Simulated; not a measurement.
Entries from a set of simulations; values are calculated unless marked as measured.

```xyz
6
Lattice="2.465 0.000 0.000 -1.233 2.135 0.000 0.000 0.000 43.481" Properties=species:S:1:pos:R:3 subject="The 3-layer graphene (AB) between two gates" method="plane-wave DFT, PBE-D3(BJ), built-in PAW (set soft_1); PAW set soft_1 (and 2 further levels or steps)" program="unnamed code" settings_of_one_run="cutoff 420 eV, 66×66×1 k-mesh, Fermi-Dirac occupations, smearing width 0.02585 eV, 3 layers, stack 3-layer graphene (AB), gates two, opposite, displacement field 0, PAW set soft 1, distance from the layer to a gate 5 Å" cost="9 runs, 7.2 min in all on 4 threads of Intel Xeon Platinum 8488C (Sapphire Rapids), shared host (the runs of this entry)" notes="The program’s warnings: xc potential rough in thin density." gap_with_uncharged_gates="none" electrostatic_distance_between_the_gates="9.42 Å" geometric_distance_between_the_gates="16.8 Å" gap_at_3p62_v_nm="none"
C     1.233    0.712   18.350
C     0.000    1.423   18.350
C     0.000    0.000   21.741
C     1.233    0.712   21.741
C     1.233    0.712   25.131
C     0.000    1.423   25.131
```

[Logs are printed without paths, hosts, clocks, repeated set-up lines and the standing remarks that a program may print on its own settings, such as how far it seeks lower states.]

[Hosts, paths, dates, database ids (printed as entryN), source tags and the programs' standing remarks are cut or masked in the printed files.]

[Maps of the electrostatic potential energy from the program leave out the sawtooth potential of an applied field or a dipole correction, so their vacuum need not be flat; planar profiles and work functions include it.]
